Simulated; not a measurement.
## Cr wire along [100], 3 atoms a period: bands by functional and under strain

What gap, if any, does the Cr wire along [100], 3 atoms a period have, and how does it change with the functional and under strain?

Program: an electronic-structure code. Level of theory: DFT PBE, plane waves, PAW; relaxation of a wire's period, in the first sound run; inputs show where later runs differ. Results are calculated unless marked as measured.

This is a report of a sequence of runs, with most program output left out.

**1. Starting point**

The cell holds 3 atoms: 3 Cr. Cell: a = 9.650 Å, b = 8.225 Å, c = 2.850 Å, α = 90.0°, β = 90.0°, γ = 90.0°. Vacuum lies along a and b. The structure's axis is c.

**2. Relaxing the period**

Band widths follow the bond lengths, so the wire is relaxed first. The atoms and the third cell vector are free; the box across stays fixed as vacuum. Moments are seeded so that a magnetic state can form if it lies lower. A Fermi-Dirac smearing is set since the result may be a metal. The pressure printed is a third of the stress's trace over the whole box, vacuum included; only the stress along the axis is relaxed.

input.yaml reads:

```yaml
crystal:
  lattice:
    - [9.65, 0.0, 0.0]
    - [0.0, 8.225, 0.0]
    - [0.0, 0.0, 2.85]
  atoms:
    - { symbol: Cr, position: [0.5, 0.41337386, 0.0], spin: 4.0 }
    - { symbol: Cr, position: [0.352331606, 0.58662614, 0.5], spin: 4.0 }
    - { symbol: Cr, position: [0.647668394, 0.58662614, 0.5], spin: 4.0 }
magnetization:
  spin_polarized: true
kpoints:
  mp_grid: { grid: [1, 1, 29] }
scf:
  occupations: { method: fermi_dirac, width: 0.05 }
hamiltonian:
  xc: pbe
relax:
  cell: { fix: [a, b, alpha, beta, gamma] }
  max_steps: 60
```

Started as:

```console
dft run input.yaml --threads 8 --pin off --max-ram 16384MiB --backend cpu --events-out ev --progress --plain --runs-dir out
```

Run time: 23 s. Hardware: 8 threads of Arm Neoverse V1, shared host; peak memory 0.74 GiB.

Step by step:

| step | energy less that of the first step (eV) | largest force component (eV/Å) | pressure (GPa) | volume (Å³) |
| --- | --- | --- | --- | --- |
| 1 | 0.0000 | 0.5362 | -0.21 | 226.21 |
| 2 | -0.0259 | 0.3807 | -0.21 | 227.73 |
| 3 | -0.0379 | 0.2225 | 0.34 | 227.59 |
| 4 | -0.0473 | 0.0327 | 0.06 | 227.62 |
| 5 | -0.0477 | 0.0073 | 0.05 | 228.15 |
| 6* | -0.0478 | 0.0074 | 0.05 | 228.15 |

Relaxation steps marked * repeat the geometry before them on a plane-wave basis chosen anew for their cell, so energy and pressure can jump there.

Forces are held to the 4 operations that the run works with; a distortion that breaks them can't arise in this run.

```csv
cell as run,before,after,change
c (Å),2.850,2.874,+0.9 %
```

The atoms that moved most (Å, along periodic axes as changes of fractional coordinates times the final cell, across vacuum about the mean position):

```
atom      dx      dy     dz  length
 Cr1   0.000   0.123  0.000   0.123
 Cr3   0.021  -0.061  0.000   0.065
 Cr2  -0.021  -0.061  0.000   0.065
```

Final coordinates:

```cif
data_structure
_symmetry_space_group_name_H-M 'P 1'
_symmetry_Int_Tables_number 1
_cell_length_a 9.6500
_cell_length_b 8.2250
_cell_length_c 2.8745
_cell_angle_alpha 90.000
_cell_angle_beta 90.000
_cell_angle_gamma 90.000
_cell_volume 228.15
loop_
_atom_site_label
_atom_site_type_symbol
_atom_site_fract_x
_atom_site_fract_y
_atom_site_fract_z
_atom_site_occupancy
Cr1 Cr 0.50000 0.42832 0.00000 1
Cr2 Cr 0.35014 0.57915 0.50000 1
Cr3 Cr 0.64986 0.57915 0.50000 1
```

Numbers from this step:

| Item | Value |
| --- | --- |
| energy at zero smearing | -10126.5270 eV |
| total moment | 5.099 μB |
| absolute moment | 11.48 μB |
| cell length along the wire | 2.874 Å |

Site moment by atom:

```
atom  site moment (μB)
 Cr1             -2.65
 Cr2              3.27
 Cr3              3.27
```

The cell's length comes to 2.874 Å with an absolute moment of 11.48 μB a cell.

**3. The wire at its relaxed period**

This step: DFT PBE, plane waves, PAW; channels and complex bands of a perfect wire.

At the relaxed period the Bloch states of the perfect wire are found at each energy: those that move forward count the open channels, and those that decay describe how a disturbance dies away inside the wire itself. An energy step of 0.035 eV is under the 0.039 eV that the program asks for its thermal average at 300 K.

input.yaml reads:

```yaml
crystal:
  lattice:
    - [9.65, 0.0, 0.0]
    - [0.0, 8.225, 0.0]
    - [0.0, 0.0, 2.8744750709]
  atoms:
    - { symbol: Cr, position: [0.5, 0.428319372, 0.0], spin: -2.65 }
    - { symbol: Cr, position: [0.350136228, 0.579153384, 0.5], spin: 3.27 }
    - { symbol: Cr, position: [0.649863772, 0.579153384, 0.5], spin: 3.27 }
magnetization:
  spin_polarized: true
kpoints:
  mp_grid: { grid: [1, 1, 28] }
  band_path: { path: ["Γ", Z], npoints: 50 }
scf:
  occupations: { method: fermi_dirac, width: 0.05 }
hamiltonian:
  xc: pbe
output:
  transmission:
    e_range: [-2, 2]
    de: 0.035
    kmesh: [1, 1]
    reduced_basis: true
    leads: [[0, 0]]
  dos: { e_range: [-5, 4] }
  write_potential: true
  write_density: true
  volumetric_format: npy
  elf: true
```

The job ended after 95 s (8 threads; peak memory 1.6 GiB).

Numbers from this step:

- total moment: 5.103 μB
- channels at the energy nearest the Fermi level, spin up: 3
- channels at the energy nearest the Fermi level, spin down: 2
- conductance of the lead as this run defines it: 2.637 G₀
- band gap: 0 eV

The open channels of the lead by energy, zero at the Fermi level:

```
energy (eV)  spin up  spin down
      -2.00        1          3
      -1.90        2          5
      -1.79        0          4
      -1.69        4          4
      -1.58        6          3
      -1.48        5          2
      -1.37        6          3
      -1.23        5          3
      -1.12        7          3
      -1.02        5          3
      -0.92        5          1
      -0.81        5          1
      -0.70        4          1
      -0.60        3          2
      -0.49        3          2
      -0.39        2          2
      -0.28        2          2
      -0.18        3          2
      -0.07        4          2
      -0.01        3          2
       0.07        2          2
       0.17        3          2
       0.28        3          2
       0.38        3          2
       0.48        3          2
       0.59        3          2
       0.69        3          2
       0.80        3          3
       0.91        3          3
       1.01        2          2
       1.11        2          4
       1.22        2          1
       1.36        2          1
       1.47        3          1
       1.57        4          4
       1.68        2          5
       1.78        4          2
       1.89        6          1
       1.99        5          3
```

Spin up; the slowest values at each energy, most degenerate partners merged, listed up to 1.5 1/Å. Table of Im kz of the slowest decaying states by energy, zero at the Fermi level:

```
energy (eV)  decay 1 (Å⁻¹)  decay 2 (Å⁻¹)  decay 3 (Å⁻¹)  decay 4 (Å⁻¹)
     -2.000          0.113          0.177          0.187          0.490
     -1.790         0.0299         0.0784          0.223          0.233
     -1.615          0.189          0.224          0.574          0.574
     -1.405         0.0600          0.394          0.593          0.803
     -1.195         0.0605          0.183          0.318          0.606
     -0.985          0.131          0.154          0.490          0.617
     -0.810          0.188          0.230          0.248          0.558
     -0.600          0.100          0.207          0.340          0.356
     -0.390         0.0383          0.173          0.194          0.432
     -0.215         0.0573         0.0633          0.160          0.483
     -0.005         0.0446         0.0979          0.280          0.536
      0.205         0.0812          0.321          0.348          0.525
      0.415          0.117          0.385          0.502          0.523
      0.590          0.133          0.400          0.477          0.493
      0.800          0.141          0.402          0.436          0.441
      1.010         0.0306          0.127          0.347          0.370
      1.185         0.0855          0.122          0.270          0.331
      1.395          0.148          0.173          0.257          0.279
      1.605         0.0722          0.231          0.281          0.415
      1.815         0.0462          0.212          0.360          0.476
```

Spin down; the slowest values at each energy, most degenerate partners merged, listed up to 1.5 1/Å. The Im kz of the slowest decaying states by energy, zero at the Fermi level:

| energy (eV) | decay 1 (Å⁻¹) | decay 2 (Å⁻¹) | decay 3 (Å⁻¹) | decay 4 (Å⁻¹) |
| --- | --- | --- | --- | --- |
| -2.000 | 0.0148 | 0.492 | 0.642 | 0.760 |
| -1.790 | 0.224 | 0.547 | 0.696 | 0.894 |
| -1.615 | 0.233 | 0.401 | 0.617 | 0.848 |
| -1.405 | 0.199 | 0.334 | 0.531 | 0.726 |
| -1.195 | 0.423 | 0.462 | 0.676 | 0.805 |
| -0.985 | 0.468 | 0.471 | 0.733 | 0.771 |
| -0.810 | 0.0665 | 0.141 | 0.473 | 0.498 |
| -0.600 | 0.174 | 0.473 | 0.522 | 0.706 |
| -0.390 | 0.158 | 0.467 | 0.540 | 0.666 |
| -0.215 | 0.101 | 0.458 | 0.550 | 0.631 |
| -0.005 | 0.0650 | 0.441 | 0.557 | 0.585 |
| 0.205 | 0.105 | 0.418 | 0.532 | 0.557 |
| 0.415 | 0.118 | 0.387 | 0.470 | 0.550 |
| 0.590 | 0.110 | 0.351 | 0.405 | 0.524 |
| 0.800 | 0.286 | 0.298 | 0.473 | 0.517 |
| 1.010 | 0.0245 | 0.197 | 0.408 | 0.425 |
| 1.185 | 0.102 | 0.105 | 0.322 | 0.338 |
| 1.395 | 0.124 | 0.140 | 0.209 | 0.310 |
| 1.605 | 0.108 | 0.143 | 0.191 | 0.263 |
| 1.815 | 0.047 | 0.0834 | 0.184 | 0.293 |

The electronic bands at the labelled points (eV, zero at the Fermi level):

```csv
point,up 22,up 23,up 24,up 25,down 17,down 18,down 19,down 20
Γ,-0.61,-0.42,-0.22,-0.12,-0.97,-0.92,-0.66,-0.13
halfway,-1.07,-0.83,-0.04,1.12,-1.68,-1.47,0.54,0.88
Z,-0.01,0.05,0.97,1.13,-1.47,-0.10,0.79,1.19
```

Spin density in the ca plane at fractional y = 0.579, with atoms of Cr within 0.2 Å of it.

Ten even steps from '_' (-0.1 e/Å³) to '@' (4.4 e/Å³), each cell a mean:
```
______________________________
______________________________
______________________________
______________________________
______________________________
______________________________
__________............________
________..::++####++::..______
________..--**@@@@**--..______
__________..::----::..________
______________________________
______________________________
______________________________
____________........__________
________..::==****==::..______
________..--**@@@@**--..______
__________..--====--..________
______________________________
______________________________
______________________________
______________________________
______________________________
______________________________
______________________________
```
Columns run along c (2.9 Å), rows up along a (9.7 Å). Atoms in or near the plane, at fractional coordinates: Cr at (0.50, 0.35), Cr at (0.50, 0.65).

Electrostatic potential energy in the ca plane at fractional y = 0.579, with atoms of Cr within 0.2 Å of it. With pseudopotentials it is smooth inside the atoms' cores, unlike the true potential.

Ten even steps from '0' (-39 eV) to '9' (4 eV), each cell a mean:
```
999999999999999
999999999999999
999999999999999
999999999999999
999999999999999
999988777788999
998864222246889
988520000002588
988520000002588
998752100125789
999887666678899
999999999999999
999998888889999
998875433457889
998631000013689
988510000001588
998641000014689
999876544567899
999998888889999
999999999999999
999999999999999
999999999999999
999999999999999
999999999999999
```
Columns run along c (2.9 Å; values clipped at the 3rd and 97th percentile), rows up along a (9.7 Å). Atoms in or near the plane, at fractional coordinates: Cr at (0.50, 0.35), Cr at (0.50, 0.65).

Valence density in the ca plane at fractional y = 0.579, with atoms of Cr within 0.2 Å of it. It is the smooth field of the valence electrons, not physical close to the nuclei.

Ten steps, logarithmic in the rise over the least value, from '0' (0 e/Å³) to '9' (19 e/Å³), each cell a mean:
```
000000000000000
000000000000000
000000000000000
000000000000000
000000000000000
000011111111000
111124566542111
111247899874211
112357999975321
112235677653221
111122233222111
111111111111111
111111222211111
111223455432211
112246888864221
112357999975321
111235788753211
001112333321110
000000000000000
000000000000000
000000000000000
000000000000000
000000000000000
000000000000000
```
Columns run along c (2.9 Å), rows up along a (9.7 Å). Atoms in or near the plane, at fractional coordinates: Cr at (0.50, 0.35), Cr at (0.50, 0.65).

By hand: the program gives 2.5742 × 10^14 S/m² over the cell's cross-section of 79.37 Å² = 7.937 × 10^-19 m², so one cell conducts 2.043 × 10^-4 S. Divided by G0 = 2e²/h = 7.748 × 10^-5 S this is 2.64 G0, a resistance of 4.89 kΩ.

At the computed energy nearest the Fermi level there are 3 spin-up and 2 spin-down channels, and the thermal average gives 2.64 G₀.

**4. Another level of theory, level LDA, cutoff 420 eV**

This step: DFT LDA, plane waves, PAW; bands of a perfect wire at the PBE geometry.

The atoms stay at the PBE geometry and the functional changes. At fixed atoms LDA and the gradient-corrected functionals usually give like bands; this run checks that. Against the first PBE run of this kind, the mesh along the wire has 21 points against 28.

input.yaml, the sections that differ from step 3:

```yaml
kpoints:
  mp_grid: { grid: [1, 1, 21] }
  band_path: { path: ["Γ", Z], npoints: 50 }
hamiltonian:
  xc: lda
# crystal, magnetization, scf: as in step 3
# output: removed
```

It took 7.8 s on 8 threads; peak memory 0.83 GiB.

This step gave:

- energy at zero smearing: -9960.2493 eV
- total moment: 5.085 μB
- absolute moment: 10.99 μB

Electronic bands along the path, in eV, zero at the Fermi level:

```
  point  up 22  up 23  up 24  up 25  down 18  down 19  down 20  down 21
      Γ  -0.59  -0.38  -0.18  -0.13    -0.86    -0.69    -0.13     0.79
halfway  -1.05  -0.79  -0.03   0.95    -1.40     0.46     0.75     0.92
      Z  -0.02   0.05   0.89   0.94    -0.07     0.67     0.99     1.35
```

Site moment by atom:

```csv
atom,site moment (μB)
Cr1,-2.48
Cr2,3.18
Cr3,3.18
```

Bands cross the Fermi level, as under PBE at the relaxed period, with an absolute moment of 10.99 μB a cell.

**5. Another level of theory, level PBEsol, cutoff 420 eV**

This step: DFT PBEsol, plane waves, PAW; bands of a perfect wire at the PBE geometry.

input.yaml, as its differences from that of step 4:

```diff
@@ -17,2 +17,2 @@
 hamiltonian:
-  xc: lda
+  xc: pbesol
```

The job ended after 7.8 s (8 threads; peak memory 0.83 GiB).

The electronic bands at the labelled points (eV, zero at the Fermi level):

```
  point  up 22  up 23  up 24  up 25  down 17  down 18  down 19  down 20
      Γ  -0.62  -0.40  -0.20  -0.13    -0.93    -0.89    -0.63    -0.12
halfway  -1.07  -0.81  -0.05   1.11    -1.65    -1.44     0.57     0.90
      Z  -0.02   0.03   0.95   1.12    -1.45    -0.09     0.78     1.19
```

Bands cross the Fermi level, as under PBE at the relaxed period, with an absolute moment of 11.43 μB a cell.

For the absolute moment, step 4 gave 11.0 μB; this run, with PBEsol PBE, gives 11.4 μB (+4 %).

**6. Another level of theory, level r2SCAN, cutoff 500 eV**

This step: DFT r2SCAN, plane waves, PAW; bands of a perfect wire at the PBE geometry.

The atoms stay at the PBE geometry and the functional changes. r2SCAN also reads the kinetic-energy density; it often gives larger moments and wider gaps than PBE, at a higher cost. Against the first PBE run of this kind, the cutoff is 500 eV against 420 and the mesh along the wire has 21 points against 28.

input.yaml, as its differences from that of step 5:

```diff
@@ -17,2 +17,2 @@
 hamiltonian:
-  xc: pbesol
+  xc: r2scan
```

Elapsed: 20 s, on 8 threads; peak memory 1.3 GiB.

Bands cross the Fermi level, as under PBE at the relaxed period, with an absolute moment of 12.66 μB a cell.

For the absolute moment, step 4 gave 11.0 μB; this run, with r2SCAN PBE and cutoff 500 eV, gives 12.7 μB (+15 %).

**7. Another level of theory, level PBE, no spin, cutoff 420 eV**

This step: DFT PBE, plane waves, PAW; bands of a perfect wire at the PBE geometry.

The same atoms without spin show what the magnetic order does to the bands. Against the first PBE run of this kind, the mesh along the wire has 21 points against 28.

input.yaml, the sections that differ from step 6:

```yaml
crystal:
  lattice:
    - [9.65, 0.0, 0.0]
    - [0.0, 8.225, 0.0]
    - [0.0, 0.0, 2.8744750709]
  atoms:
    - { symbol: Cr, position: [0.5, 0.428319372, 0.0] }
    - { symbol: Cr, position: [0.350136228, 0.579153384, 0.5] }
    - { symbol: Cr, position: [0.649863772, 0.579153384, 0.5] }
hamiltonian:
  xc: pbe
# kpoints, scf: as in step 6
# magnetization: removed
```

Elapsed: 2.9 s, on 8 threads; peak memory 0.65 GiB; 21 s of CPU time.

Bands cross the Fermi level, as under PBE at the relaxed period.

**8. Strain along the wire, period over the relaxed period 0.97, k-mesh 1×1×22**

This step: DFT PBE, plane waves, PAW; relaxation at a fixed period.

The period is set to 0.97 times the relaxed one and the atoms relax within it: strain changes bond lengths and angles, which shifts the bands against each other. Against the first PBE run of this kind, the mesh along the wire has 22 points against 28.

The cell differs from the one that the last finished run ended in (c 2.874 → 2.788 Å).

input.yaml reads:

```yaml
crystal:
  lattice:
    - [9.65, 0.0, 0.0]
    - [0.0, 8.225, 0.0]
    - [0.0, 0.0, 2.7882408188]
  atoms:
    - { symbol: Cr, position: [0.5, 0.428319372, 0.0], spin: -2.65 }
    - { symbol: Cr, position: [0.350136228, 0.579153384, 0.5], spin: 3.27 }
    - { symbol: Cr, position: [0.649863772, 0.579153384, 0.5], spin: 3.27 }
magnetization:
  spin_polarized: true
kpoints:
  mp_grid: { grid: [1, 1, 22] }
  band_path: { path: ["Γ", Z], npoints: 50 }
scf:
  occupations: { method: fermi_dirac, width: 0.05 }
hamiltonian:
  xc: pbe
relax:
  max_steps: 40
  f_tol: 0.02
output:
  stress: true
```

The job ended after 13 s (8 threads; peak memory 0.85 GiB; 91 s of CPU time).

Step by step:

| step | energy less that of the first step (eV) | largest force component (eV/Å) |
| --- | --- | --- |
| 1 | 0.0000 | 0.1222 |
| 2 | -0.0010 | 0.0898 |
| 3 | -0.0020 | 0.0020 |
| 4 | -0.0020 | 0.0020 |

The run keeps the 4 symmetry operations that it works with, so distortions that break them were not tested.

The atoms that moved most (Å):

| atom | dx | dy | dz | length |
| --- | --- | --- | --- | --- |
| Cr1 | 0.000 | -0.017 | 0.000 | 0.017 |
| Cr3 | 0.006 | 0.009 | 0.000 | 0.011 |
| Cr2 | -0.006 | 0.009 | 0.000 | 0.011 |

Final coordinates:

```cif
data_structure
_symmetry_space_group_name_H-M 'P 1'
_symmetry_Int_Tables_number 1
_cell_length_a 9.6500
_cell_length_b 8.2250
_cell_length_c 2.7882
_cell_angle_alpha 90.000
_cell_angle_beta 90.000
_cell_angle_gamma 90.000
_cell_volume 221.31
loop_
_atom_site_label
_atom_site_type_symbol
_atom_site_fract_x
_atom_site_fract_y
_atom_site_fract_z
_atom_site_occupancy
Cr1 Cr 0.50000 0.42619 0.00000 1
Cr2 Cr 0.34949 0.58022 0.50000 1
Cr3 Cr 0.65051 0.58022 0.50000 1
```

This step gave:

- energy at zero smearing: -10126.5001 eV
- total moment: 5.106 μB
- absolute moment: 11.43 μB

(Continued in part 2 of 2.)

[Logs are printed without paths, hosts, clocks, repeated set-up lines and the standing remarks that a program may print on its own settings, such as how far it seeks lower states.]

[Hosts, paths, dates, database ids (printed as entryN), source tags and the programs' standing remarks are cut or masked in the printed files.]
